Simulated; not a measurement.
# Stack of 1T-PtTe2 under In2S2, upper layer turned by 180° in a perpendicular field

What dipole does a perpendicular field induce in the stack of 1T-PtTe2 under In2S2, upper layer turned by 180°, and does the gap follow? A positive field points along +c.

Main program and level: unnamed code; plane-wave DFT, PBE-D3(BJ), built-in PAW.

## Step 1: Starting point

The cell holds 7 atoms: 2 Te, 1 Pt, 2 S and 2 In. Its edges and angles: a = 3.960 Å, b = 3.960 Å, c = 52.211 Å, α = 90.0°, β = 90.0°, γ = 120.0°. Regions: layer 1: 1T-PtTe2, 3 atoms (2 Te and 1 Pt); layer 2: In2S2, 4 atoms (2 S and 2 In). Vacuum lies along c.

## Step 2: Relaxation

The starting cell is a guess, so the in-plane lattice and the atoms are relaxed first, with the slab cut off from its images along the normal.

File input.yaml:

```yaml
crystal:
  lattice:
    - [3.96, 0.0, 0.0]
    - [-1.98, 3.429460599, 0.0]
    - [0.0, 0.0, 52.2108828714]
  atoms:
    - { symbol: Te, position: [0.6666666667, 0.3333333333, 0.3983843761] }
    - { symbol: Pt, position: [0.0, 0.0, 0.4218308938] }
    - { symbol: Te, position: [0.3333333333, 0.6666666667, 0.4452774114] }
    - { symbol: S, position: [0.0, 0.0, 0.5056096607] }
    - { symbol: In, position: [0.3333333333, 0.6666666667, 0.5264152474] }
    - { symbol: In, position: [0.3333333333, 0.6666666667, 0.5808100372] }
    - { symbol: S, position: [0.0, 0.0, 0.6016156239] }
  periodic: [true, true, false]
kpoints:
  mp_grid: { grid: [12, 12, 1] }
hamiltonian:
  xc: pbe
  dispersion: d3bj
scf:
  occupations: { method: fermi_dirac, width: 0.05 }
  convergence: { dr2_threshold: 1.0e-09 }
relax:
  f_tol: 0.004
  max_steps: 90
  cell: {}
output:
  write_potential: true
  write_density: true
  volumetric_format: npy
```

Launch:

```sh
$ dft run input.yaml --threads 4 --pin off --max-ram 8192MiB --backend cpu --events-out ev --progress --plain --runs-dir out
```

Numbers of over 12 decimals in the logs are rounded to 6 here.

The log of the run:

```text
Warning: relax.cell: scf.convergence.dr2_threshold = 1e-9 eV is looser than the 1.64780133105e-10 eV advised for a relaxation that steers and ends on the stress (1e-10 eV for each atom of the cell: 7, times the square of relax.cell.stress_2d_tol = 0.05 N/m over 20.6 Å (the atoms' height at the walk's start and 5 Å past either face), 2.426e-2 GPa, over a crystal's default 0.05). What an SCF threshold leaves in a stress goes as its square root, and in the free energy as the threshold itself, and one threshold admits the most on a small cell: [figures from the program's tests cut] Set scf.convergence.dr2_threshold to 1.64780133105e-10 eV or tighter. [rest of the remark cut]
Engine: dft, x86_64-unknown-linux-gnu
Pseudopotentials: kind: paw
Pseudopotential: Te, paw, valence charge 16, recommended cutoff 420 eV (normal), Te.paw
Pseudopotential: Pt, paw, valence charge 18, recommended cutoff 420 eV (normal), Pt.paw
Pseudopotential: S, paw, valence charge 6, recommended cutoff 420 eV (normal), S.paw
Pseudopotential: In, paw, valence charge 13, recommended cutoff 420 eV (normal), In.paw
Functional definition: PBE
  parameter kappa = 0.804
  parameter beta = 0.066725
  exchange = pbe_x(kappa = kappa, mu = beta*pi^2/3)
  correlation = pbe_c(beta = beta)
Crystal: 7 atoms, lattice volume = 709.058 Å³
Basis set: ecut = 420 eV, 13999 PW (Γ), exchange–correlation on 54×54×720 points (8 copies of the dense FFT grid, shifted against one another)
Bands: 53, of which v1, the nominal top of the filled ones, is band 44 counted from 1 (43 counted from 0)
Symmetry: 6 space group operations
Space group: P3m1 (ITA 156), of the structure as read, at distance tolerance 8.9e-5 Å
k-points: 19 of 144 (time reversal used)
Non-local potential: Te, projectors of the file, l = 0: 2, l = 1: 2, l = 2: 2, l = 3: 2
Non-local potential: Pt, projectors of the file, l = 0: 3, l = 1: 2, l = 2: 2, l = 3: 1
Non-local potential: S, projectors of the file, l = 0: 2, l = 1: 2, l = 2: 2
Non-local potential: In, projectors of the file, l = 0: 2, l = 1: 2, l = 2: 2, l = 3: 2
PAW form: soft (Blöchl's): semilocal exchange-correlation on the pseudo side does not see the compensation charge
PAW one-centre angular grid: Te, 590 points (default); XC on 64 Gauss nodes
PAW one-centre angular grid: Pt, 590 points (default); XC on 64 Gauss nodes
PAW one-centre angular grid: S, 110 points (default); XC on 64 Gauss nodes
PAW one-centre angular grid: In, 590 points (default); XC on 64 Gauss nodes
Initial density: superposition of atomic densities (neutral atoms: chi_scale 0, normalization atom), corrected by the library's trained network
Initial wavefunctions: pseudopotential atomic-orbital guess
Functional: x = pbe(κ = 0.804, μ = 0.219515), c = pbe(β = 0.066725)
SCF iter   1: F=—  HF=-39487.649301 eV  |F-HF|=—  |Δ(HF+E_count)|=         —  Δρ=1.32e-3  dr2=1.94e-1  ethr=1.77e-3  ⟨swp⟩=19.8  Hψ=6988  notcnv=0  defer=8
preconditioner: auto → Resta (q_TF=auto, 1.927 Å⁻¹)  ε∞=1.8  [insulator: Δε(μ)=0.757 eV  Ē_g=11.764 eV  σ=0.050 eV  W_gap=1.00  n_scr=86 (ndim 8)  ℏωp=10.8 eV  f_vac=0.725  D(μ)=0.00/eV (n_scr^D=0)  ε∞_Penn≈1.8  vacuum switching on, ρ_ref=1.0e-2 e/Å³]
SCF iter   2: F=—  HF=-39487.712917 eV  |F-HF|=—  |Δ(HF+E_count)|=   6.36e-2  Δρ=2.37e-3  dr2=1.27e0  ethr=2.21e-4  ⟨swp⟩=6.6  Hψ=2799  notcnv=0  defer=32  recentre
preconditioner: auto → LDOS  [insulator: Δε(μ)=0.131 eV  Ē_g=11.797 eV  σ=0.050 eV  W_gap=0.57  n_scr=86 (ndim 8)  ℏωp=10.8 eV  f_vac=0.725  D(μ)=0.88/eV (n_scr^D=6)  ε∞_Penn≈1.8  β→1.0]
SCF iter   3: F=—  HF=-39487.640983 eV  |F-HF|=—  |Δ(HF+E_count)|=   7.19e-2  Δρ=6.81e-4  dr2=6.87e-2  ethr=2.21e-4  ⟨swp⟩=5.4  Hψ=1896  notcnv=0  defer=32
SCF iter   4: F=—  HF=-39487.635735 eV  |F-HF|=—  |Δ(HF+E_count)|=   5.25e-3  Δρ=4.76e-4  dr2=1.43e-2  ethr=7.81e-5  ⟨swp⟩=3.5  Hψ=1789  notcnv=0  defer=27
SCF iter   5: F=—  HF=-39487.634087 eV  |F-HF|=—  |Δ(HF+E_count)|=   1.65e-3  Δρ=2.23e-4  dr2=5.37e-4  ethr=1.63e-5  ⟨swp⟩=2.8  Hψ=1510  notcnv=0  defer=25
SCF iter   6: F=—  HF=-39487.634106 eV  |F-HF|=—  |Δ(HF+E_count)|=   1.92e-5  Δρ=1.05e-4  dr2=5.11e-4  ethr=6.10e-7  ⟨swp⟩=3.2  Hψ=2013  notcnv=0  defer=25
SCF iter   7: F=—  HF=-39487.634100 eV  |F-HF|=—  |Δ(HF+E_count)|=   5.46e-6  Δρ=5.95e-5  dr2=1.16e-4  ethr=5.80e-7  ⟨swp⟩=2.5  Hψ=1423  notcnv=0  defer=25
SCF iter   8: F=—  HF=-39487.634081 eV  |F-HF|=—  |Δ(HF+E_count)|=   1.93e-5  Δρ=2.91e-5  dr2=1.78e-5  ethr=1.32e-7  ⟨swp⟩=2.6  Hψ=1421  notcnv=0  defer=25
SCF iter   9: F=—  HF=-39487.634076 eV  |F-HF|=—  |Δ(HF+E_count)|=   4.71e-6  Δρ=1.79e-5  dr2=3.98e-6  ethr=2.02e-8  ⟨swp⟩=3.1  Hψ=1981  notcnv=0  defer=25
SCF iter  10: F=—  HF=-39487.634127 eV  |F-HF|=—  |Δ(HF+E_count)|=   5.07e-5  Δρ=6.48e-6  dr2=4.94e-7  ethr=4.52e-9  ⟨swp⟩=2.9  Hψ=1693  notcnv=0  defer=25
SCF iter  11: F=—  HF=-39487.634127 eV  |F-HF|=—  |Δ(HF+E_count)|=   1.24e-7  Δρ=3.81e-6  dr2=1.99e-7  ethr=5.62e-10  ⟨swp⟩=3.0  Hψ=2118  notcnv=0  defer=25
SCF iter  12: F=—  HF=-39487.634127 eV  |F-HF|=—  |Δ(HF+E_count)|=   2.17e-8  Δρ=1.23e-6  dr2=1.86e-8  ethr=2.27e-10  ⟨swp⟩=2.9  Hψ=1993  notcnv=0  defer=25
SCF iter  13: F=—  HF=-39487.634127 eV  |F-HF|=—  |Δ(HF+E_count)|=   1.24e-8  Δρ=4.63e-7  dr2=4.47e-9  ethr=2.11e-11  ⟨swp⟩=3.1  Hψ=2063  notcnv=0  defer=25
SCF iter  14: F=-39487.634127 eV  HF=-39487.634127 eV  |F-HF|=3.25e-9  |Δ(HF+E_count)|=   1.96e-9  Δρ=1.99e-7  dr2=3.26e-10  ethr=1.14e-12  ⟨swp⟩=10.0  Hψ=8321  notcnv=0
SCF 1 converged in 14 iterations: F = -39487.634127 eV  dr2 = 3.26e-10
  greatest PAW one-centre occupation: 1.000 electrons in one spin orbital (limit 2), on the Pt atom at site 1 (counted from 0), in its partial waves of l = 0
relax step   1: F+E_penalty+E_count = -39487.63412728 eV  Δ(F+E_penalty+E_count) = +0.000e0 eV  max|allowed force component| = 2.494e0 eV/Å  Δτ_max = 0.0000 Å  P = +6.656 N/m  Ω = 709.058 Å³  fix = [c, alpha, beta]  reactions: c +0.000 N/m  (14 SCF iters, accepted)
Crystal: 7 atoms, lattice volume = 714.084 Å³
Basis set: ecut = 420 eV, 14071 PW (Γ), exchange–correlation on 54×54×720 points (8 copies of the dense FFT grid, shifted against one another)
Initial density: handed on by an earlier stage of this run
Initial wavefunctions: those handed on with the density
iter 1 solved again at ethr=1.15e-4 eV; its pass at ethr=3.10e-3 eV (dr2=1.01e-1 eV) is discarded
SCF iter   1: F=—  HF=-39488.097695 eV  |F-HF|=—  |Δ(HF+E_count)|=         —  Δρ=3.62e-3  dr2=1.02e-1  ethr=1.15e-4  ⟨swp⟩=4.5  Hψ=6506  notcnv=0
[...]
SCF 3 converged in 12 iterations: F = -39488.095444 eV  dr2 = 1.72e-10
relax step   3: F+E_penalty+E_count = -39488.09544413 eV  Δ(F+E_penalty+E_count) = -1.173e-2 eV  max|allowed force component| = 9.118e-2 eV/Å  Δτ_max = 0.0438 Å  P = -0.659 N/m  Ω = 708.628 Å³  energy of the carried Pulay correction = +2.563e-5 eV  fix = [c, alpha, beta]  reactions: c -0.000 N/m  (12 SCF iters, accepted)
[...]
relax step   4: F+E_penalty+E_count = -39488.10037135 eV  Δ(F+E_penalty+E_count) = -4.927e-3 eV  max|allowed force component| = 5.679e-2 eV/Å  Δτ_max = 0.0989 Å  P = -0.312 N/m  Ω = 702.510 Å³  energy of the carried Pulay correction = +3.912e-4 eV  fix = [c, alpha, beta]  reactions: c -0.000 N/m  (13 SCF iters, accepted)
[...]
relax step   5: F+E_penalty+E_count = -39488.10212593 eV  Δ(F+E_penalty+E_count) = -1.755e-3 eV  max|allowed force component| = 2.137e-2 eV/Å  Δτ_max = 0.0420 Å  P = +0.043 N/m  Ω = 699.115 Å³  energy of the carried Pulay correction = +5.954e-4 eV  fix = [c, alpha, beta]  reactions: c +0.000 N/m  (14 SCF iters, accepted)
[...]
relax step   6: F+E_penalty+E_count = -39488.10224935 eV  Δ(F+E_penalty+E_count) = -1.234e-4 eV  max|allowed force component| = 5.102e-3 eV/Å  Δτ_max = 0.0059 Å  P = +0.010 N/m  Ω = 699.872 Å³  energy of the carried Pulay correction = +5.497e-4 eV  fix = [c, alpha, beta]  reactions: c +0.000 N/m  (10 SCF iters, accepted)
[...]
relax step   7: F+E_penalty+E_count = -39488.10224760 eV  Δ(F+E_penalty+E_count) = +1.745e-6 eV  max|allowed force component| = 2.425e-4 eV/Å  Δτ_max = 0.0008 Å  P = +0.001 N/m  Ω = 699.948 Å³  energy of the carried Pulay correction = +5.451e-4 eV  fix = [c, alpha, beta]  reactions: c +0.000 N/m  (7 SCF iters, accepted)
Initial wavefunctions: pseudopotential atomic-orbital guess (no wavefunctions were taken with the density)
iter 1 solved again at ethr=6.56e-7 eV; its pass at ethr=3.10e-3 eV (dr2=5.77e-4 eV) is discarded
SCF iter   1: F=—  HF=-39488.101693 eV  |F-HF|=—  |Δ(HF+E_count)|=         —  Δρ=1.05e-5  dr2=1.60e-7  ethr=6.56e-7  ⟨swp⟩=5.2  Hψ=10411  notcnv=0
eigensolver tolerance schedule: the retry pair's looser diagonalisation over-reported the residual by 3617.25 of it (diagonalisation noise at 3.27 of the residual, at the tolerance the schedule requests for it); recorded, not acted on — ethr = c·dr2/N_el stays at c = 1.0e-1
preconditioner: auto → Resta (q_TF=auto, 1.931 Å⁻¹)  ε∞=1.9  [insulator: Δε(μ)=0.423 eV  Ē_g=11.542 eV  σ=0.050 eV  W_gap=0.97  n_scr=86 (ndim 8)  ℏωp=10.9 eV  f_vac=0.718  D(μ)=0.02/eV (n_scr^D=0)  ε∞_Penn≈1.9  vacuum switching on, ρ_ref=9.7e-3 e/Å³]
SCF iter   2: F=—  HF=-39488.101731 eV  |F-HF|=—  |Δ(HF+E_count)|=   3.76e-5  Δρ=5.53e-6  dr2=6.80e-8  ethr=1.81e-10  ⟨swp⟩=5.4  Hψ=3680  notcnv=0
SCF iter   3: F=—  HF=-39488.101731 eV  |F-HF|=—  |Δ(HF+E_count)|=   3.58e-8  Δρ=2.60e-6  dr2=2.11e-7  ethr=7.73e-11  ⟨swp⟩=3.8  Hψ=2192  notcnv=0  recentre
SCF iter   4: F=—  HF=-39488.101731 eV  |F-HF|=—  |Δ(HF+E_count)|=   9.04e-9  Δρ=1.76e-6  dr2=2.88e-7  ethr=7.73e-11  ⟨swp⟩=2.6  Hψ=1362  notcnv=0
SCF iter   5: F=—  HF=-39488.101731 eV  |F-HF|=—  |Δ(HF+E_count)|=   1.61e-8  Δρ=5.91e-7  dr2=6.34e-9  ethr=7.73e-11  ⟨swp⟩=3.0  Hψ=1572  notcnv=0
SCF iter   6: F=-39488.101731 eV  HF=-39488.101731 eV  |F-HF|=3.27e-10  |Δ(HF+E_count)|=  1.46e-10  Δρ=3.00e-7  dr2=7.76e-10  ethr=1.14e-12  ⟨swp⟩=14.6  Hψ=8693  notcnv=0
SCF 8 converged in 6 iterations: F = -39488.101731 eV  dr2 = 7.76e-10
relax step   8: F+E_penalty+E_count = -39488.10173091 eV  Δ(F+E_penalty+E_count) = +5.167e-4 eV  max|allowed force component| = 3.035e-4 eV/Å  Δτ_max = 0.0000 Å  P = -0.001 N/m  Ω = 699.948 Å³  fix = [c, alpha, beta]  reactions: c -0.000 N/m  stress off target by 1.06e-3 N/m on what of the cell is left free  SCF on the basis re-selected at this cell (its energy is not comparable with the rows above)  (6 SCF iters)
basis re-selected at this cell: Δ(F+E_penalty+E_count) = +5.167e-4 eV, ΔP = -0.002 N/m vs the last step (what re-selecting the basis moved, of the pressure what is left beyond the Pulay correction that the steps carried, after the strain that the cell walked since its last selection, with what the two solves' SCF thresholds leave and, on support functions, any second-order correction that the steps lacked; it is no m [...]
WARN: The output density's exchange-correlation potential varies sharply where the density is thin. Do not read a vacuum level from v_tot or v_xc, or from such a field of the output density. On a cell that repeats whose density bears no net charge and no dipole along the vacuum's axis use v_es (v_loc + v_h of the components); under efield.dipole_correction with no amplitude use v_es + v_field, which holds any externa [...]
SCF converged after 6 iterations
Free energy (F): -39488.101731 eV
Harris-Foulkes:  -39488.101731 eV  (|F-HF|=3.27e-10)
Internal energy: -39488.101395 eV  (E = F + TS)
E sigma→0 (E₀):  -39488.101563 eV
Entropy (-TS):   -0.000336 eV (-0.048 meV/atom)
Fermi energy:    -4.502071 eV
--- Per-component energies (eV) ---
  E_band       = -2194.351410
  E_kinetic    = 1697.968516
  E_local      = -464185.213200  (includes V_loc(G=0)·N_el)
  E_nonlocal   = 370.586890
  E_hartree    = 231236.989492
  E_xc         = -1134.552871
  E_vxc        = -883.711695  (∫ρ·V_xc dr)
  E_paw        = -28290.853875  (= ΣΔE_a)
  E_vpaw       = -1667.954385  (= ΣTr[D̂ρ^β])
  E_aug_tail   = -0.000128  (compensation charges beyond the density's cutoff)
  E_ewald      = 220819.194428
  E_disp       = -2.220646  (pairwise vdW)
  E_smearing   = -0.000336  (= −TS)
  E_closure    = -0.000000  (closes the sum)
  Σ components = -39488.101731   (vs F -39488.101731, Δ=0.00e0)
--- Forces (eV/Å), atoms counted from 1 ---
  atom   1  Te    -0.00000000    -0.00000000    -0.00003962
  atom   2  Pt     0.00000000     0.00000000    -0.00002250
  atom   3  Te     0.00000000     0.00000000    -0.00008143
  atom   4  S      0.00000000     0.00000000    -0.00026809
  atom   5  In    -0.00000000    -0.00000000     0.00030310
  atom   6  In    -0.00000000    -0.00000000    -0.00001155
  atom   7  S      0.00000000     0.00000000     0.00011751
  max |Σ_I F_I| component: 2.59e-6 eV/Å
--- 2D stress c σ (N/m, compression-positive) ---
       -0.001061      -0.000000      -0.000000
       -0.000000      -0.001061      -0.000000
       -0.000000      -0.000000      -0.000000
  P = ½ c Tr σ = -0.0011 N/m
--- Band table (eV; the first three rows and the last of 19) ---
  k-point 0: bands = [... 40 lower, -6.4160, -5.4437, -4.7327, -4.7327, -4.3097, -3.1891, -2.3904, -2.3904, ... 5 higher]
  k-point 1: bands = [... 40 lower, -6.3751, -5.3159, -4.9953, -4.7933, -4.0606, -2.9545, -2.8699, -2.5171, ... 5 higher]
  k-point 2: bands = [... 40 lower, -6.3378, -5.5049, -5.0805, -5.0240, -3.8989, -3.5257, -2.7254, -2.5046, ... 5 higher]
  k-point 18: bands = [... 40 lower, -7.2520, -7.2011, -6.5301, -6.4690, -3.9647, -3.8808, -3.3617, -2.7471, ... 5 higher]
  the weakly bound empty levels are not read free of the cell's end (no_gap_told)
--- Relaxed structure (7 steps of the walk, 7 accepted, 1 SCFs on fresh bases) ---
  F+E_penalty+E_count = -39488.10173091 eV   max|allowed force component| = 3.035e-4 eV/Å   (the final SCF, on the basis selected at the relaxed cell)
  cell:  # Å, volume = 699.9483 Å³
    - [3.934478, 0.0, 0]
    - [-1.967239, 3.407358, 0]
    - [0, 0, 52.2108828714]
  atoms:
    - { symbol: Te, position: [0.666667, 0.333333, 0.393164] }
    - { symbol: Pt, position: [-4.2294210461295264e-17, -4.720335989272343e-17, 0.420585] }
    - { symbol: Te, position: [0.333333, 0.666667, 0.447756] }
    - { symbol: S, position: [-4.2294210461295276e-17, -4.7203359892723453e-17, 0.505483] }
    - { symbol: In, position: [0.333333, 0.666667, 0.527775] }
    - { symbol: In, position: [0.333333, 0.666667, 0.581518] }
    - { symbol: S, position: [-4.2294210461295276e-17, -4.7203359892723453e-17, 0.603663] }
```

The job ended after 6.1 min (4 threads of Intel Xeon at 2.50GHz (Skylake/Cascade Lake), shared host; peak memory 1.5 GiB).

The steps of the relaxation:

| step | energy less that of the first step (eV) | largest force component (eV/Å) | volume (Å³) |
| --- | --- | --- | --- |
| 1 | 0.0000 | 2.4943 | 709.06 |
| 2 | -0.4496 | 0.2141 | 714.08 |
| 3 | -0.4613 | 0.0912 | 708.63 |
| 4 | -0.4662 | 0.0568 | 702.51 |
| 5 | -0.4680 | 0.0214 | 699.12 |
| 6 | -0.4681 | 0.0051 | 699.87 |
| 7 | -0.4681 | 0.0002 | 699.95 |
| 8* | -0.4676 | 0.0003 | 699.95 |

Relaxation steps marked * repeat the geometry before them on a plane-wave basis chosen anew for their cell, so energy and pressure can jump there.

The run keeps the 6 symmetry operations that it works with, so distortions that break them were not tested.

| cell as run | before | after | change |
| --- | --- | --- | --- |
| a (Å) | 3.960 | 3.934 | -0.6 % |
| b (Å) | 3.960 | 3.934 | -0.6 % |

The atoms that moved most (Å, along periodic axes as changes of fractional coordinates times the final cell, across vacuum about the mean position):

| atom | dx | dy | dz | length |
| --- | --- | --- | --- | --- |
| Te1 | 0.000 | 0.000 | -0.273 | 0.273 |
| Te3 | 0.000 | 0.000 | 0.129 | 0.129 |
| S7 | 0.000 | 0.000 | 0.107 | 0.107 |
| In5 | 0.000 | 0.000 | 0.071 | 0.071 |
| Pt2 | 0.000 | 0.000 | -0.065 | 0.065 |
| In6 | 0.000 | 0.000 | 0.037 | 0.037 |
| S4 | 0.000 | 0.000 | -0.007 | 0.007 |

This step gave:

```
energy at zero smearing : -39488.1016 eV
```

The lattice constant a goes from 3.960 to 3.934 Å.

[end of part 1 of 2]

[Logs are printed without paths, hosts, clocks, repeated set-up lines and the standing remarks that a program may print on its own settings, such as how far it seeks lower states.]

[Hosts, paths, dates, database ids (printed as entryN), source tags and the programs' standing remarks are cut or masked in the printed files.]

[Maps of the electrostatic potential energy from the program leave out the sawtooth potential of an applied field or a dipole correction, so their vacuum need not be flat; planar profiles and work functions include it.]
